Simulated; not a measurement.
# λ, α²F and ρ(T) of Zn2W in the AlB2 type, part 3 of 4

Question: is the lattice of Zn2W in the AlB2 type stable, and if so, what are its coupling constant and resistivity?

DFT PBE, scalar-relativistic, plane waves, PAW; PAW set soft_1.

So far. Step 3 (Relaxing tightly for phonons): The largest force is now zero by symmetry and the largest stress component 0.0012 GPa, small enough for phonons. Step 4 (Phonons: q 2×2×2, k 4×4×6): Among the solved wavevectors the lowest mode, translations apart, is 68.1 cm⁻¹, so these are real on this k mesh. The relaxed cell has a = 4.290, c = 2.763 Å (conventional setting).

The structure was built from a prototype and need not be the compound's stable phase.

## (5) Electron–phonon run: q 2×2×2, k 4×4×6, scattering 8×8×12

The cheapest meshes give a first estimate and the cost of a run.

File input.yaml:

```yaml
crystal:
  lattice:
    - [4.2899918283, 3.3478e-06, 0.0]
    - [-2.1449988135, 3.7152402314, 0.0]
    - [0.0, 0.0, 2.7628422975]
  atoms:
    - { symbol: W, position: [0.0, 0.0, 0.0] }
    - { symbol: Zn, position: [0.3333333333, 0.6666666667, 0.5] }
    - { symbol: Zn, position: [0.6666666667, 0.3333333333, 0.5] }
kpoints:
  mp_grid: { grid: [4, 4, 6] }
hamiltonian:
  xc: pbe
  pseudopotentials: { kind: paw, paw: { folder: soft_1 } }
scf:
  occupations: { method: methfessel_paxton, width: 0.2 }
output:
  eigenvalues: true
phonons:
  method: dfpt
  qmesh: [2, 2, 2]
  temperatures: { t_max: 1000, t_step: 50 }
  qpath:
    path:
      - [[0.0, 0.0, 0.0], [0.5, 0.0, 0.0], [0.33333333, 0.33333333, 0.0], [0.0, 0.0, 0.0], [0.0, 0.0, 0.5], [0.5, 0.0, 0.5], [0.33333333, 0.33333333, 0.5], [0.0, 0.0, 0.5]]
      - [[0.5, 0.0, 0.5], [0.5, 0.0, 0.0]]
      - [[0.33333333, 0.33333333, 0.5], [0.33333333, 0.33333333, 0.0]]
    npoints: 10
  electrical_resistivity:
    mesh: [8, 8, 12]
    temperatures: [20.0, 50.0, 77.0, 100.0, 150.0, 200.0, 300.0, 400.0, 600.0, 800.0]
  superconductivity: { mesh: [8, 8, 12], eliashberg_equations: false }
  electron_occupations: "off"
```

On the command line:

```bash
dft run input.yaml --threads 4 --pin off --max-ram 12288MiB --backend cpu --events-out ev --progress --plain --runs-dir out
```

Numbers of over 12 decimals in the logs are rounded to 6 here.

Log:

```text
[...]
Crystal: 3 atoms, lattice volume = 44.035 Å³
Basis set: ecut = 420 eV, 879 PW (Γ), exchange–correlation on 60×60×40 points (8 copies of the dense FFT grid, shifted against one another)
Bands: 23, of which v1, the nominal top of the filled ones, is band 19 counted from 1 (18 counted from 0)
Symmetry: 24 space group operations
k-points: 16 of 96
[...]
SCF iter   1: F=—  HF=-17023.613708 eV  |F-HF|=—  |Δ(HF+E_count)|=         —  Δρ=6.44e-2  dr2=2.71e0  ethr=3.10e-3  ⟨swp⟩=5.4  Hψ=1771  notcnv=0
[...]
SCF iter   9: F=-17022.857909 eV  HF=-17022.857909 eV  |F-HF|=0.00e0  |Δ(HF+E_count)|=  5.86e-10  S|Δr|=    0.00e0  Δρ=1.56e-7  dr2=5.64e-12  ethr=1.00e-12  ⟨swp⟩=5.4  Hψ=2172  notcnv=0
SCF 1 converged in 9 iterations: F = -17022.857909 eV  dr2 = 5.64e-12
[...]
SCF iter   3: F=-17022.857909 eV  HF=-17022.857909 eV  |F-HF|=0.00e0  |Δ(HF+E_count)|=  7.28e-12  S|Δr|=    0.00e0  Δρ=1.17e-7  dr2=5.55e-12  ethr=1.00e-12  ⟨swp⟩=2.9  Hψ=1171  notcnv=0
SCF 2 converged in 3 iterations: F = -17022.857909 eV  dr2 = 5.55e-12
[...]
SCF iter   1: F=—  HF=-17023.613708 eV  |F-HF|=—  |Δ(HF+E_count)|=         —  Δρ=6.44e-2  dr2=2.71e0  ethr=3.10e-3  ⟨swp⟩=5.4  Hψ=1771  notcnv=0
[...]
SCF iter   9: F=-17022.857909 eV  HF=-17022.857909 eV  |F-HF|=7.28e-12  |Δ(HF+E_count)|=  5.86e-10  S|Δr|=    0.00e0  Δρ=1.56e-7  dr2=5.61e-12  ethr=1.00e-12  ⟨swp⟩=1.8  Hψ=1242  notcnv=0
SCF 3 converged in 9 iterations: F = -17022.857909 eV  dr2 = 5.61e-12
[...]
SCF converged after 9 iterations
[...]
Free energy (F): -17022.857909 eV
[...]
Internal energy: -17022.839279 eV  (E = F + TS)
E sigma→0 (E₀):  -17022.853252 eV
Entropy (-TS):   -0.018630 eV (-6.210 meV/atom)
Fermi energy:    15.331841 eV
[...]
--- Band table (eV; the first three rows and the last of 16) ---
  k-point 0: bands = [... 15 lower, 12.4692, 12.4692, 12.5287, 17.3327, 17.8518, 17.8518, 18.9494, 18.9494]
  k-point 1: bands = [... 15 lower, 13.0883, 13.0883, 13.5257, 15.9034, 15.9034, 17.6984, 20.8499, 21.1288]
  k-point 2: bands = [... 15 lower, 14.0502, 14.2497, 14.2497, 14.5670, 14.5670, 18.8559, 19.2761, 20.7149]
  k-point 15: bands = [... 15 lower, 11.6629, 13.0632, 13.7927, 14.7064, 16.3317, 17.6262, 18.9081, 19.4793]
[...]
ASR residual: 8.194e-5 → 0.000e0 eV/Å²; symmetrization residual: 3.220e-7 eV/Å²
  ASR residual per site (eV/Å²): 8.19e-5 1.01e-5 1.01e-5
  Γ frequencies (cm⁻¹): 0.00 0.00 0.00 88.43 129.42 164.17 164.17 235.33 235.33
--- Phonons (arbitrary-q DFPT): 4 irreducible q on the 2×2×2 mesh ---
[...]
interpolated dispersion: 93 rows × 9 modes
[...]
--- Electrical resistivity: potentials and phonons of a 2×2×2 supercell ---
  scattering by harmonic phonons alone, with no dipole-dipole term; scattering by other electrons, impurities, surfaces and spin disorder is left out, and so is spin–orbit coupling
  the resistivity is that of a variational response, whose dependence on the energy is improved iteratively
  at the Fermi level of each mesh (of a tensor a third of its trace):
           mesh   spin    states/(eV spin)  plasma energy (eV)         λ      λ_tr    ħω_log (meV)
         8×8×12                     1.1755              4.6924    0.6111    0.6833          10.357
          4×4×6                     1.0760              4.9518    0.5370    0.6576          10.635
  resistivity on the deck's mesh, µΩ·cm:
     T (K)       trace/3  mesh converged            xx            yy            zz    lowest order   relaxation time
     20.00     2.1482e-1              no     2.6365e-1     2.6365e-1     1.1716e-1       3.9497e-1         2.2046e-1
     50.00      3.6461e0              no      4.3274e0      4.3274e0      2.2835e0        4.2878e0          3.6041e0
     77.00      7.7039e0              no      9.1555e0      9.1555e0      4.8007e0        8.4727e0          7.6365e0
    100.00      1.1088e1              no      1.3182e1      1.3182e1      6.9007e0        1.1982e1          1.1009e1
    150.00      1.8141e1              no      2.1563e1      2.1563e1      1.1297e1        1.9377e1          1.8038e1
    200.00      2.4972e1              no      2.9681e1      2.9681e1      1.5554e1        2.6593e1          2.4844e1
    300.00      3.8476e1              no      4.5767e1      4.5767e1      2.3894e1        4.0926e1          3.8299e1
    400.00      5.2045e1              no      6.1996e1      6.1996e1      3.2144e1        5.5393e1          5.1823e1
    600.00      7.9443e1              no      9.4940e1      9.4940e1      4.8449e1        8.4840e1          7.9136e1
    800.00      1.0649e2              no      1.2764e2      1.2764e2      6.4205e1        1.1427e2          1.0612e2
  mean free path at 20 K (of a tensor a third of its trace): 810 nm by what each carries, 526 by the Fermi surface alone
  Hall coefficient in a weak field at 20 K (a third of the trace): 1.757e-10 m³/C (how far it moves between the two finest meshes is not known); by each state's relaxation time: 1.632e-10 m³/C; by a constant relaxation time: 1.396e-11 m³/C
[...]
the resistivity times a path that all electrons share, by the Fermi surface of the deck's mesh alone (a third of the trace): 1.111e-15 Ω·m²
  not converged in the mesh (λ; λ_tr; the resistivity at 20 K by 30.88 %; the resistivity at 50 K by 28.78 %; the resistivity at 77 K by 29.96 %; the resistivity at 100 K by 30.27 %; the resistivity at 150 K by 30.40 %; the resistivity at 200 K by 30.39 %; the resistivity at 300 K by 30.39 %; the resistivity at 400 K by 30.39 %; the resistivity at 600 K by 30.10 %; the resistivity at 800 K by 29.13 %): between neighb [...]
  vibrations of 8 cells: unjudged by the run; compare a larger repeat
  the changes of the potential over all sites missed a rigid shift's by 0.00 % (the site terms' by 0.02 %)
  between the force constants' wavevectors the phonons are obtained by Fourier interpolation alone: phonons.electron_occupations is off
--- Superconductivity: potentials and phonons of a 2×2×2 supercell ---
  pairing by harmonic phonons, in the closed forms alone; spin fluctuations are left out, and so is spin–orbit coupling
           mesh         λ    ħω_log (meV)  μ* declared at (meV)
         8×8×12    0.6111          10.357               12.456
          4×4×6    0.5370          10.635               12.618
  λ by the species' shares of the modes' patterns: W 0.3922, Zn 0.2189
  transition temperature on the deck's mesh (K), isotropic and anisotropic, restricted to the Fermi surface (FSR) and over the full bandwidth (FBW), and the last with the density of states resolved in a narrower window:
        μ*   McMillan   Allen–Dynes      iso. FSR      iso. FBW    aniso. FSR    aniso. FBW  narrow window
      0.08      3.529         3.649             -             -             -             -              -
      0.10      2.904         2.993             -             -             -             -              -
      0.12      2.332         2.398             -             -             -             -              -
      0.13      2.069         2.124             -             -             -             -              -
      0.14      1.820         1.867             -             -             -             -              -
      0.16      1.371         1.404             -             -             -             -              -
      0.20      0.677         0.691             -             -             -             -              -
  not judged without the Eliashberg equations: between neighbouring meshes, the two finest first, λ moves by 12.13 %
  vibrations of 8 cells: unjudged by the run; compare a larger repeat
[...]
```

Run time: 79 s. Hardware: 4 threads of Intel Xeon Platinum 8259CL at 2.50GHz (Skylake/Cascade Lake), shared host; peak memory 0.69 GiB; 4.7 min of CPU time.

This step gave:

* resistivity at 300 K: 38.48 μΩ cm, mean of the axes
* coupling constant λ: 0.6111
* density of states at the Fermi level: 1.175 states/eV a spin and cell
* log mean phonon energy ħω_log: 10.36 meV
* transport coupling constant λ_tr: 0.6361, 0.6361, 0.7775 (xx, yy, zz)
* Drude plasma energy: 3.9, 3.9, 5.97 eV (xx, yy, zz)
* resistivity times mean free path: 13.36, 13.36, 6.609 × 10⁻¹⁶ Ω m² (xx, yy, zz)
* second-moment phonon energy ħω₂: 12.46 meV

Resistivity, by row:

```csv
T (K),ρ_xx (μΩ cm),ρ_yy,ρ_zz,"ρ by Ziman's lowest order, mean","ρ by relaxation times, mean",within 2 % of the coarser mesh
20,0.2636,0.2636,0.1172,0.395,0.2205,no
50,4.327,4.327,2.283,4.288,3.604,no
77,9.156,9.156,4.801,8.473,7.637,no
100,13.18,13.18,6.901,11.98,11.01,no
150,21.56,21.56,11.3,19.38,18.04,no
200,29.68,29.68,15.55,26.59,24.84,no
300,45.77,45.77,23.89,40.93,38.3,no
400,62,62,32.14,55.39,51.82,no
600,94.94,94.94,48.45,84.84,79.14,no
800,127.6,127.6,64.2,114.3,106.1,no
```

By its own test the run is not converged in the mesh. λ = 0.611 and 38.5 μΩ cm at 300 K. The run's own test puts 30 % between its two finest meshes on the component of the resistivity at 300 K that moves most, so it is not converged. By the run's own test λ moves by 12 % between its two finest scattering meshes.

## (6) Resistivity: q 3×3×3, k 6×6×9, scattering 8×8×12

The next rung changes the q mesh, which sets the reach of the force constants and couplings; the k mesh of the density and its response; the phonon self-energy between the q points, now taken in.

input.yaml, as its differences from that of step 5:

```diff
@@ -10,3 +10,3 @@
 kpoints:
-  mp_grid: { grid: [4, 4, 6] }
+  mp_grid: { grid: [6, 6, 9] }
 hamiltonian:
@@ -20,3 +20,3 @@
   method: dfpt
-  qmesh: [2, 2, 2]
+  qmesh: [3, 3, 3]
   temperatures: { t_max: 1000, t_step: 50 }
@@ -31,3 +31,2 @@
     temperatures: [20.0, 50.0, 77.0, 100.0, 150.0, 200.0, 300.0, 400.0, 600.0, 800.0]
-  superconductivity: { mesh: [8, 8, 12], eliashberg_equations: false }
-  electron_occupations: "off"
+  superconductivity: { mesh: [8, 8, 12] }
```

Log:

```text
[...]
Crystal: 3 atoms, lattice volume = 44.035 Å³
Basis set: ecut = 420 eV, 879 PW (Γ), exchange–correlation on 60×60×40 points (8 copies of the dense FFT grid, shifted against one another)
Bands: 23, of which v1, the nominal top of the filled ones, is band 19 counted from 1 (18 counted from 0)
Symmetry: 24 space group operations
k-points: 35 of 324
[...]
gaps at the Fermi level over the full bandwidth under μ* = 0.1, 0.568 K: 0.145 to 0.634 meV
[...]
not converged in the mesh (λ, the transition temperature): between neighbouring meshes, the two finest first, λ moves by 12.42 % and the anisotropic transition temperature over the full bandwidth at μ* = 0.13 by 32.46 %; converged means that the two finest part by at most 2.00 % and 5.00 %
  vibrations of 27 cells: unjudged by the run; compare a larger repeat
[...]
[key lines of the parts left out:]
SCF converged after 10 iterations
Free energy (F): -17022.887535 eV
Fermi energy:    15.367074 eV
```

Elapsed: 11 min, on 4 threads; peak memory 5.9 GiB; 44 min of CPU time.

Numbers from this step:

| Property | Result |
| --- | --- |
| zero point energy | 0.08081 eV/cell |
| Debye temperature (second moment) | 289 K |
| resistivity at 300 K | 33.62 μΩ cm, mean of the axes |
| coupling constant λ | 0.5315 |
| density of states at the Fermi level | 1.167 states/eV a spin and cell |
| log mean phonon energy ħω_log | 11.29 meV |
| transport coupling constant λ_tr | 0.5741, 0.5741, 0.6198 (xx, yy, zz) |
| Drude plasma energy | 3.913, 3.913, 5.856 eV (xx, yy, zz) |
| resistivity times mean free path | 13.38, 13.38, 6.744 × 10⁻¹⁶ Ω m² (xx, yy, zz) |
| second-moment phonon energy ħω₂ | 13.46 meV |

Some points of the scattering mesh along the symmetry lines, up to three branches each (those of largest λ), at most 39 rows; the frequencies are those of the scattering step, which can differ from the solved and plainly interpolated ones; single rows converge slowly. Mode couplings:

```
   q1    q2      q3  branch  ħω (meV)     λ_q  half width (meV)
 0.25  0.25       0       1         7   0.294            0.0529
 0.25  0.25       0       3     11.09   0.201            0.0908
 0.25  0.25       0       6     13.39  0.0917            0.0603
    0     0  0.3333       4     15.65   0.299             0.269
    0     0  0.3333       7     21.67  0.0228            0.0392
    0     0  0.3333       8     29.07  0.0215            0.0667
0.375     0     0.5       1     10.47   0.225            0.0904
0.375     0     0.5       2     11.28    0.15            0.0698
0.375     0     0.5       4     16.66  0.0644            0.0655
  0.5     0     0.5       1      9.23   0.268            0.0837
  0.5     0     0.5       2     11.59   0.166            0.0816
  0.5     0     0.5       4     16.95  0.0631            0.0665
  0.5     0       0       2      9.44   0.141            0.0462
  0.5     0       0       3     11.23   0.138            0.0636
  0.5     0       0       6     13.61  0.0691            0.0469
```

By its own test the run is not converged in the mesh. λ = 0.531 and 33.6 μΩ cm at 300 K, against 0.611 and 38.5 in the run with q 2×2×2, k 4×4×6, scattering 8×8×12 (-13.0 % and -12.6 %). N(E_F) moves by -0.7 % and the coupling-weighted phonon energy by +8.0 %; λ goes as N/ω², which would give -14.9 % if the matrix elements stayed. The run's own test puts 38 % between its two finest meshes on the component of the resistivity at 300 K that moves most, more than that change; on the next coarser mesh the mean ρ changes by -15.6 % between the two runs, against -12.6 % on the finest. By the run's own test λ moves by 12 % between its two finest scattering meshes.

## (7) Electron–phonon run: scattering mesh 18×18×20

The next rung changes the scattering mesh, which samples the Fermi surface.

input.yaml, as its differences from that of step 6:

```diff
@@ -29,4 +29,4 @@
   electrical_resistivity:
-    mesh: [8, 8, 12]
+    mesh: [18, 18, 20]
     temperatures: [20.0, 50.0, 77.0, 100.0, 150.0, 200.0, 300.0, 400.0, 600.0, 800.0]
-  superconductivity: { mesh: [8, 8, 12] }
+  superconductivity: { mesh: [18, 18, 20] }
```

Log:

```text
[...]
Crystal: 3 atoms, lattice volume = 44.035 Å³
Basis set: ecut = 420 eV, 879 PW (Γ), exchange–correlation on 60×60×40 points (8 copies of the dense FFT grid, shifted against one another)
Bands: 23, of which v1, the nominal top of the filled ones, is band 19 counted from 1 (18 counted from 0)
Symmetry: 24 space group operations
k-points: 35 of 324
[...]
0.13      1.466         1.499         1.320         1.325         1.666         1.668          1.665
      0.14      1.249         1.276         1.113         1.118         1.445         1.449          1.445
      0.16      0.872         0.890         0.763         0.771         1.065         1.072          1.066
      0.20      0.346         0.352         0.301         0.310         0.524         0.534          0.527
[...]
vibrations of 27 cells: unjudged by the run; compare a larger repeat
[...]
[key lines of the parts left out:]
SCF converged after 10 iterations
Free energy (F): -17022.887535 eV
Fermi energy:    15.367074 eV
```

Run time: 14 min. Hardware: 4 threads; peak memory 6 GiB.

This step gave:

| Property | Result |
| --- | --- |
| resistivity at 300 K | 32.14 μΩ cm, mean of the axes |
| coupling constant λ | 0.5478 |
| density of states at the Fermi level | 1.173 states/eV a spin and cell |
| log mean phonon energy ħω_log | 11.26 meV |
| transport coupling constant λ_tr | 0.5637, 0.5637, 0.6242 (xx, yy, zz) |
| Drude plasma energy | 4.101, 4.101, 5.925 eV (xx, yy, zz) |
| resistivity times mean free path | 11.85, 11.85, 6.67 × 10⁻¹⁶ Ω m² (xx, yy, zz) |
| second-moment phonon energy ħω₂ | 13.41 meV |

Solved on the 3×3×3 mesh alone; all other wavevectors are interpolated. The phonon branches at the labelled points (cm⁻¹):

```csv
point,branch 1,branch 2,branch 3,branch 4,branch 5,branch 6,branch 7,branch 8,branch 9
Γ,0,0,0,91,128,160,160,238,238
halfway,42,58,84,90,121,141,150,231,246
M,75,78,94,101,103,110,166,216,253
halfway,73,79,84,99,99,104,180,214,252
K,72,72,87,94,94,97,202,202,252
halfway,42,64,90,93,118,134,152,229,248
Γ,0,0,0,91,128,160,160,238,238
halfway,87,87,102,114,148,148,163,235,235
A,128,128,131,131,133,150,187,232,232
halfway,104,120,125,132,142,156,189,226,234
L,69,112,130,133,154,166,186,220,238
halfway,75,110,114,140,164,174,183,210,243
H,90,90,109,147,175,175,192,192,247
halfway,101,118,122,127,150,160,188,222,237
A,128,128,131,131,133,150,187,232,232
jump to L,69,112,130,133,154,166,186,220,238
halfway,72,106,109,111,131,148,173,218,246
M,75,78,94,101,103,110,166,216,253
jump to H,90,90,109,147,175,175,192,192,247
halfway,78,78,103,122,140,140,199,199,249
K,72,72,87,94,94,97,202,202,252
```

The phonon branches as a text plot (rows in cm⁻¹):

```
    248 |  ************                 ****        *************
    237 |***           *********  ******    ****  **
    227 |   *        **         *****        *****
    216 |    ****  **                ***    *     *******
    206 |        **                     *  *                  ***
    195 |        *                       **              *****
    185 |       *  *           *********** *********
    174 |                    **         *****       **   *
    163 |*    **    *   **          *****  ***    **  *** **
    153 | ****       ***  ***   **** ***     ****** **      *
    142 |  *          *    * ***   **   ****  *    **    ***
    132 |*  *        *  ***   **********    ** ****  **     **
    121 | ****       ***     **** ***  *     ***  ***  *      *
    111 |    ***    *       * *    * ******** *   ********** * *
    100 |    *******      ** *           * * *          *   *****
     90 |***** * *********  *       *     * *         * ****   **
     79 |     **** ** *              *  ** *          ***   **
     69 |  ***  ***  *     **         **          ****        ***
     58 | *        ** *    *
     47 |  **        * *  *
     37 | **          *   *
     26 | *            **
     16 |*             **
      5 |*              **
         Γ    M   K      Γ       A    L   H     A|L     M|H     K
```

By its own test the run is not converged in the mesh. λ = 0.548 and 32.1 μΩ cm at 300 K, against 0.531 and 33.6 in the run with q 3×3×3, k 6×6×9, scattering 8×8×12 (+3.1 % and -4.4 %).

(Continued in part 4 of 4.)

[Logs are printed without paths, hosts, clocks, repeated set-up lines and the standing remarks that a program may print on its own settings, such as how far it seeks lower states.]

[Hosts, paths, dates, database ids (printed as entryN), source tags and the programs' standing remarks are cut or masked in the printed files.]
